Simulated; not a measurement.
**Σ3 (111) boundary in fcc Al with vacancy (substitutional): structure and resistance**

How much does the Σ3 (111) boundary in fcc Al with vacancy (substitutional) reflect electrons?

Program: an electronic-structure code. Level of theory: plane-wave DFT, PBE, PAW files; relaxation of a bicrystal slab with its lowest layers held; PAW set soft_1, in the first sound run; inputs show where later runs differ. Results are calculated unless marked as measured.

### Step 1. The starting structure

The cell holds 15 atoms: 15 Al. Its edges and angles: a = 5.725 Å, b = 2.862 Å, c = 27.360 Å, α = 90.0°, β = 90.0°, γ = 120.0°. It derives from Al. built on the (1 1 1) plane; 2 overlapping atoms removed and the grains opened by 0 Å. Vacuum lies along c.

### Step 2. Relaxing the bicrystal

The boundary is built by mirroring the lower grain in the boundary plane and removing any atoms that overlap; then the vacancy is put in at the boundary. A thin bicrystal slab is relaxed first, with the lowest layers held and the upper grain free to shift and open.

File input.yaml:

```yaml
crystal:
  lattice:
    - [5.724694074, 0.0, 0.0]
    - [-1.4311735185, 2.4788652485, 0.0]
    - [0.0, 0.0, 27.3596759844]
  atoms:
    - { symbol: Al, position: [0.5, 0.0, 0.1827507023] }
    - { symbol: Al, position: [0.0, 0.0, 0.1827507023] }
    - { symbol: Al, position: [0.6666666667, 0.6666666667, 0.2681719101] }
    - { symbol: Al, position: [0.1666666667, 0.6666666667, 0.2681719101] }
    - { symbol: Al, position: [0.8333333333, 0.3333333333, 0.353593118] }
    - { symbol: Al, position: [0.3333333333, 0.3333333333, 0.353593118] }
    - { symbol: Al, position: [0.5, 0.0, 0.4390143258] }
    - { symbol: Al, position: [0.8333333333, 0.3333333333, 0.5244355337] }
    - { symbol: Al, position: [0.3333333333, 0.3333333333, 0.5244355337] }
    - { symbol: Al, position: [0.6666666667, 0.6666666667, 0.6098567416] }
    - { symbol: Al, position: [0.1666666667, 0.6666666667, 0.6098567416] }
    - { symbol: Al, position: [0.5, 0.0, 0.6952779494] }
    - { symbol: Al, position: [0.0, 0.0, 0.6952779494] }
    - { symbol: Al, position: [0.3333333333, 0.3333333334, 0.7806991573] }
    - { symbol: Al, position: [0.8333333333, 0.3333333334, 0.7806991573] }
kpoints:
  mp_grid: { grid: [9, 9, 1] }
hamiltonian:
  xc: pbe
  pseudopotentials: { kind: paw, paw: { folder: soft_1 } }
scf:
  occupations: { method: fermi_dirac, width: 0.1 }
relax:
  f_tol: 0.03
  max_steps: 80
  constraints: [{ sites: [0, 1, 2, 3] }]
```

Command:

```console
dft run input.yaml --threads 4 --pin off --max-ram 15360MiB --backend cpu --events-out ev --progress --plain --runs-dir out
```

Numbers of over 12 decimals in the logs are rounded to 6 here.

Output:

```text
Engine: dft, aarch64-unknown-linux-gnu
Pseudopotentials: kind: paw
Pseudopotential: Al, paw, valence charge 3, recommended cutoff 420 eV (normal), soft_1/Al.paw
Functional definition: PBE
  parameter kappa = 0.804
  parameter beta = 0.066725
  exchange = pbe_x(kappa = kappa, mu = beta*pi^2/3)
  correlation = pbe_c(beta = beta)
Crystal: 15 atoms, lattice volume = 388.254 Å³
Basis set: ecut = 420 eV, 7655 PW (Γ), exchange–correlation on 80×40×384 points (8 copies of the dense FFT grid, shifted against one another)
Bands: 38, of which v1, the nominal top of the filled ones, is band 23 counted from 1 (22 counted from 0)
Symmetry: 2 space group operations
Space group: Pm (ITA 6), of the structure as read, at distance tolerance 7.3e-5 Å
k-points: 25 of 81 (time reversal used)
Non-local potential: Al, projectors of the file, l = 0: 2, l = 1: 2, l = 2: 1
PAW form: soft (Blöchl's): semilocal exchange-correlation on the pseudo side does not see the compensation charge
PAW one-centre angular grid: Al, 110 points (default); XC on 64 Gauss nodes
Initial density: superposition of atomic densities (neutral atoms: chi_scale 0, normalization atom)
Initial wavefunctions: pseudopotential atomic-orbital guess
Functional: x = pbe(κ = 0.804, μ = 0.219515), c = pbe(β = 0.066725)
SCF iter   1: F=—  HF=-8062.007146 eV  |F-HF|=—  |Δ(HF+E_count)|=         —  Δρ=2.14e-2  dr2=1.33e1  ethr=3.10e-3  ⟨swp⟩=10.2  Hψ=6017  notcnv=0  defer=9
preconditioner: auto → LDOS  [metal: Δε(μ)=0.027 eV  Ē_g=6.600 eV  σ=0.100 eV  W_gap=0.07  n_scr=42 (ndim 8)  ℏωp=12.6 eV  f_vac=0.219  D(μ)=6.87/eV (n_scr^D=36)  β→1.0]
SCF iter   2: F=—  HF=-8060.355534 eV  |F-HF|=—  |Δ(HF+E_count)|=    1.65e0  Δρ=8.21e-3  dr2=8.89e-1  ethr=3.10e-3  ⟨swp⟩=5.6  Hψ=2512  notcnv=0  defer=45
SCF iter   3: F=—  HF=-8060.327055 eV  |F-HF|=—  |Δ(HF+E_count)|=   2.85e-2  Δρ=1.85e-3  dr2=8.07e-2  ethr=1.98e-3  ⟨swp⟩=4.0  Hψ=1895  notcnv=0  defer=46
SCF iter   4: F=—  HF=-8060.318671 eV  |F-HF|=—  |Δ(HF+E_count)|=   8.38e-3  Δρ=3.95e-4  dr2=2.58e-3  ethr=1.79e-4  ⟨swp⟩=2.5  Hψ=1508  notcnv=0  defer=46
SCF iter   5: F=—  HF=-8060.318641 eV  |F-HF|=—  |Δ(HF+E_count)|=   2.96e-5  Δρ=1.28e-4  dr2=2.17e-4  ethr=5.74e-6  ⟨swp⟩=2.4  Hψ=1585  notcnv=0  defer=46
SCF iter   6: F=-8060.318637 eV  HF=-8060.318639 eV  |F-HF|=2.72e-6  |Δ(HF+E_count)|=   1.78e-6  Δρ=2.52e-5  dr2=7.99e-6  ethr=5.00e-8  ⟨swp⟩=3.7  Hψ=3900  notcnv=0
SCF 1 converged in 6 iterations: F = -8060.318637 eV  dr2 = 7.99e-6
  greatest PAW one-centre occupation: 0.465 electrons in one spin orbital (limit 2), on the Al atom at site 14 (counted from 0), in its partial waves of l = 0
relax step   1: F+E_penalty+E_count = -8060.31863652 eV  Δ(F+E_penalty+E_count) = +0.000e0 eV  max|allowed force component| = 2.294e-1 eV/Å  Δτ_max = 0.0000 Å  (6 SCF iters, dr2 threshold 2.25e-5 eV, accepted)
Initial density: handed on by an earlier stage of this run
Initial wavefunctions: those handed on with the density
iter 1 solved again at ethr=1.81e-3 eV; its pass at ethr=3.10e-3 eV (dr2=8.14e-1 eV) is discarded
SCF iter   1: F=—  HF=-8060.426031 eV  |F-HF|=—  |Δ(HF+E_count)|=         —  Δρ=4.07e-3  dr2=8.21e-1  ethr=1.81e-3  ⟨swp⟩=1.0  Hψ=4713  notcnv=0  defer=39
preconditioner: auto → LDOS  [metal: Δε(μ)=0.027 eV  Ē_g=6.451 eV  σ=0.100 eV  W_gap=0.07  n_scr=42 (ndim 8)  ℏωp=12.6 eV  f_vac=0.238  D(μ)=7.48/eV (n_scr^D=38)  β→1.0]
SCF iter   2: F=—  HF=-8060.384722 eV  |F-HF|=—  |Δ(HF+E_count)|=   4.13e-2  Δρ=1.19e-3  dr2=2.20e-2  ethr=1.81e-3  ⟨swp⟩=1.3  Hψ=923  notcnv=0  defer=39
SCF iter   3: F=—  HF=-8060.383265 eV  |F-HF|=—  |Δ(HF+E_count)|=   1.46e-3  Δρ=4.28e-4  dr2=3.39e-3  ethr=4.88e-5  ⟨swp⟩=2.2  Hψ=1547  notcnv=0  defer=42
SCF iter   4: F=—  HF=-8060.382829 eV  |F-HF|=—  |Δ(HF+E_count)|=   4.35e-4  Δρ=5.73e-5  dr2=3.40e-5  ethr=7.53e-6  ⟨swp⟩=2.5  Hψ=1372  notcnv=0  defer=42
SCF iter   5: F=—  HF=-8060.382866 eV  |F-HF|=—  |Δ(HF+E_count)|=   3.63e-5  Δρ=1.38e-5  dr2=1.61e-6  ethr=7.31e-9  ⟨swp⟩=5.7  Hψ=3567  notcnv=0
SCF iter   6: F=-8060.382866 eV  HF=-8060.382866 eV  |F-HF|=2.46e-8  |Δ(HF+E_count)|=   3.32e-7  Δρ=4.27e-6  dr2=1.86e-7  ethr=3.58e-9  ⟨swp⟩=2.5  Hψ=3147  notcnv=0
SCF 2 converged in 6 iterations: F = -8060.382866 eV  dr2 = 1.86e-7
relax step   2: F+E_penalty+E_count = -8060.38286594 eV  Δ(F+E_penalty+E_count) = -6.423e-2 eV  max|allowed force component| = 8.527e-2 eV/Å  Δτ_max = 0.1939 Å  (6 SCF iters, dr2 threshold 3.29e-6 eV, accepted)
iter 1 solved again at ethr=1.33e-3 eV; its pass at ethr=3.10e-3 eV (dr2=5.99e-1 eV) is discarded
SCF iter   1: F=—  HF=-8060.424834 eV  |F-HF|=—  |Δ(HF+E_count)|=         —  Δρ=3.62e-3  dr2=6.06e-1  ethr=1.33e-3  ⟨swp⟩=1.0  Hψ=4499  notcnv=0  defer=38
preconditioner: auto → LDOS  [metal: Δε(μ)=0.015 eV  Ē_g=6.485 eV  σ=0.100 eV  W_gap=0.04  n_scr=42 (ndim 8)  ℏωp=12.6 eV  f_vac=0.246  D(μ)=7.27/eV (n_scr^D=38)  β→1.0]
SCF iter   2: F=—  HF=-8060.403652 eV  |F-HF|=—  |Δ(HF+E_count)|=   2.12e-2  Δρ=6.93e-4  dr2=1.41e-2  ethr=1.33e-3  ⟨swp⟩=1.2  Hψ=921  notcnv=0  defer=38
SCF iter   3: F=—  HF=-8060.402509 eV  |F-HF|=—  |Δ(HF+E_count)|=   1.14e-3  Δρ=2.66e-4  dr2=9.74e-4  ethr=3.14e-5  ⟨swp⟩=2.1  Hψ=1466  notcnv=0  defer=40
SCF iter   4: F=—  HF=-8060.402380 eV  |F-HF|=—  |Δ(HF+E_count)|=   1.29e-4  Δρ=5.13e-5  dr2=1.48e-5  ethr=2.16e-6  ⟨swp⟩=2.4  Hψ=1319  notcnv=0  defer=40
SCF iter   5: F=—  HF=-8060.402400 eV  |F-HF|=—  |Δ(HF+E_count)|=   1.98e-5  Δρ=1.19e-5  dr2=7.59e-7  ethr=3.30e-8  ⟨swp⟩=2.4  Hψ=1641  notcnv=0  defer=40
SCF iter   6: F=—  HF=-8060.402400 eV  |F-HF|=—  |Δ(HF+E_count)|=   5.98e-7  Δρ=3.38e-6  dr2=1.32e-7  ethr=2.22e-10  ⟨swp⟩=5.9  Hψ=3516  notcnv=0
SCF iter   7: F=-8060.402400 eV  HF=-8060.402400 eV  |F-HF|=6.45e-10  |Δ(HF+E_count)|=   1.02e-8  Δρ=6.99e-7  dr2=3.71e-9  ethr=2.22e-10  ⟨swp⟩=5.0  Hψ=2917  notcnv=0
SCF 3 converged in 7 iterations: F = -8060.402400 eV  dr2 = 3.71e-9
  greatest PAW one-centre occupation: 0.466 electrons in one spin orbital (limit 2), on the Al atom at site 14 (counted from 0), in its partial waves of l = 0
relax step   3: F+E_penalty+E_count = -8060.40240040 eV  Δ(F+E_penalty+E_count) = -1.953e-2 eV  max|allowed force component| = 4.463e-2 eV/Å  Δτ_max = 0.1596 Å  (7 SCF iters, accepted)
[...]
relax step   4: F+E_penalty+E_count = -8060.40686438 eV  Δ(F+E_penalty+E_count) = -4.464e-3 eV  max|allowed force component| = 3.389e-2 eV/Å  Δτ_max = 0.1135 Å  (7 SCF iters, accepted)
SCF iter   1: F=—  HF=-8060.407827 eV  |F-HF|=—  |Δ(HF+E_count)|=         —  Δρ=3.55e-4  dr2=5.85e-3  ethr=9.20e-5  ⟨swp⟩=2.2  Hψ=2144  notcnv=0  defer=45
preconditioner: auto → LDOS  [metal: Δε(μ)=0.002 eV  Ē_g=6.491 eV  σ=0.100 eV  W_gap=0.00  n_scr=42 (ndim 8)  ℏωp=12.6 eV  f_vac=0.248  D(μ)=7.09/eV (n_scr^D=36)  β→1.0]
SCF iter   2: F=—  HF=-8060.407471 eV  |F-HF|=—  |Δ(HF+E_count)|=   3.55e-4  Δρ=1.25e-4  dr2=1.51e-4  ethr=1.30e-5  ⟨swp⟩=1.2  Hψ=1184  notcnv=0  defer=45
SCF iter   3: F=—  HF=-8060.407442 eV  |F-HF|=—  |Δ(HF+E_count)|=   2.93e-5  Δρ=4.01e-5  dr2=2.98e-5  ethr=3.36e-7  ⟨swp⟩=2.8  Hψ=1791  notcnv=0  defer=45
SCF iter   4: F=—  HF=-8060.407491 eV  |F-HF|=—  |Δ(HF+E_count)|=   4.89e-5  Δρ=1.17e-5  dr2=2.96e-6  ethr=6.62e-8  ⟨swp⟩=1.9  Hψ=1166  notcnv=0  defer=45
SCF iter   5: F=-8060.407491 eV  HF=-8060.407491 eV  |F-HF|=1.87e-8  |Δ(HF+E_count)|=   3.35e-7  Δρ=1.85e-6  dr2=4.03e-8  ethr=2.22e-10  ⟨swp⟩=4.2  Hψ=4090  notcnv=0
SCF 5 converged in 5 iterations: F = -8060.407491 eV  dr2 = 4.03e-8
relax step   5: F+E_penalty+E_count = -8060.40749064 eV  Δ(F+E_penalty+E_count) = -6.263e-4 eV  max|allowed force component| = 1.520e-2 eV/Å  Δτ_max = 0.0209 Å  (5 SCF iters, accepted)
SCF converged after 5 iterations
Free energy (F): -8060.407491 eV
Harris-Foulkes:  -8060.407491 eV  (|F-HF|=1.87e-8)
Internal energy: -8060.175423 eV  (E = F + TS)
E sigma→0 (E₀):  -8060.291457 eV
Entropy (-TS):   -0.232067 eV (-15.471 meV/atom)
Fermi energy:    3.644233 eV
--- Per-component energies (eV) ---
  E_band       = -24.793562
  E_kinetic    = 326.162517
  E_local      = -5852.836930  (includes V_loc(G=0)·N_el)
  E_nonlocal   = 151.263093
  E_hartree    = 2915.587748
  E_xc         = -558.416949
  E_vxc        = -428.237334  (∫ρ·V_xc dr)
  E_paw        = -7040.873873  (= ΣΔE_a)
  E_vpaw       = -52.327972  (= ΣTr[D̂ρ^β])
  E_aug_tail   = -0.000031  (compensation charges beyond the density's cutoff)
  E_ewald      = 1998.939001
  E_smearing   = -0.232067  (= −TS)
  E_closure    = -0.000000  (closes the sum)
  Σ components = -8060.407491   (vs F -8060.407491, Δ=0.00e0)
--- Forces (eV/Å), atoms counted from 1 ---
  atom   1  Al     0.00110172     0.00063608     0.01826158
  atom   2  Al     0.00930258     0.00537085    -0.02124930
  atom   3  Al     0.01237671     0.00714570     0.13796912
  atom   4  Al    -0.02387643    -0.01378507    -0.13950406
  atom   5  Al     0.00018460     0.00010658     0.00026324
  atom   6  Al     0.00209219     0.00120792     0.00004465
  atom   7  Al    -0.00449164    -0.00259325     0.00160171
  atom   8  Al     0.00051093     0.00029499    -0.00571901
  atom   9  Al     0.00129848     0.00074968    -0.00245374
  atom  10  Al     0.00384805     0.00222167     0.00834399
  atom  11  Al    -0.00325258    -0.00187788     0.01068355
  atom  12  Al    -0.00062488    -0.00036077    -0.01388043
  atom  13  Al     0.00091375     0.00052755    -0.01519663
  atom  14  Al     0.00111930     0.00064623     0.00929428
  atom  15  Al    -0.00049641    -0.00028661     0.01155217
  max |Σ_I F_I| component: 1.11e-5 eV/Å
--- Relaxed structure (5 steps of the walk, 5 accepted, 0 SCFs on fresh bases) ---
  F+E_penalty+E_count = -8060.40749064 eV   max|allowed force component| = 1.520e-2 eV/Å
  atoms:
    - { symbol: Al, position: [0.500000, 2.4054832199457784e-17, 0.182751] }
    - { symbol: Al, position: [0.0, 0.0, 0.182751] }
    - { symbol: Al, position: [0.666667, 0.666667, 0.2681719101] }
    - { symbol: Al, position: [0.1666666667, 0.6666666667, 0.2681719101] }
    - { symbol: Al, position: [0.843009, 0.343009, 0.355147] }
    - { symbol: Al, position: [0.326180, 0.326180, 0.351367] }
    - { symbol: Al, position: [0.484067, -0.015933, 0.432138] }
    - { symbol: Al, position: [0.842865, 0.342865, 0.508582] }
    - { symbol: Al, position: [0.326821, 0.326821, 0.513004] }
    - { symbol: Al, position: [0.668585, 0.668585, 0.595349] }
    - { symbol: Al, position: [0.167112, 0.667112, 0.597959] }
    - { symbol: Al, position: [0.503966, 0.00396617, 0.680758] }
    - { symbol: Al, position: [0.00116805, 0.00116805, 0.681422] }
    - { symbol: Al, position: [0.337839, 0.337839, 0.766523] }
    - { symbol: Al, position: [0.839153, 0.339153, 0.767226] }
```

Elapsed: 35 s, on 4 threads of Arm Neoverse V1, shared host; peak memory 0.81 GiB; 2.3 min of CPU time.

Relaxation path:

```csv
step,energy less that of the first step (eV),largest force component (eV/Å)
1,0.0000,0.2293
2,-0.0642,0.0853
3,-0.0838,0.0446
4,-0.0882,0.0339
5,-0.0889,0.0152
```

Forces are held to the 2 operations that the run works with; a distortion that breaks them can't arise in this run.

The atoms that moved most (Å):

```csv
atom,dx,dy,dz,length
Al8,0.041,0.024,-0.434,0.436
Al12,0.017,0.010,-0.397,0.398
Al10,0.008,0.005,-0.397,0.397
Al14,0.019,0.011,-0.388,0.388
Al13,0.005,0.003,-0.379,0.379
Al15,0.025,0.014,-0.369,0.370
Al11,0.002,0.001,-0.326,0.326
Al9,-0.028,-0.016,-0.313,0.314
```

This step gave:

```
free energy             : -8060.4075 eV
energy at zero smearing : -8060.2915 eV
Fermi energy            : 3.644 eV
```

The largest force component on a free atom ends at 0.015 eV/Å, under the tolerance of 0.03, after 5 steps.

(Continued in part 2 of 2.)

[Logs are printed without paths, hosts, clocks, repeated set-up lines and the standing remarks that a program may print on its own settings, such as how far it seeks lower states.]

[Hosts, paths, dates, database ids (printed as entryN), source tags and the programs' standing remarks are cut or masked in the printed files.]
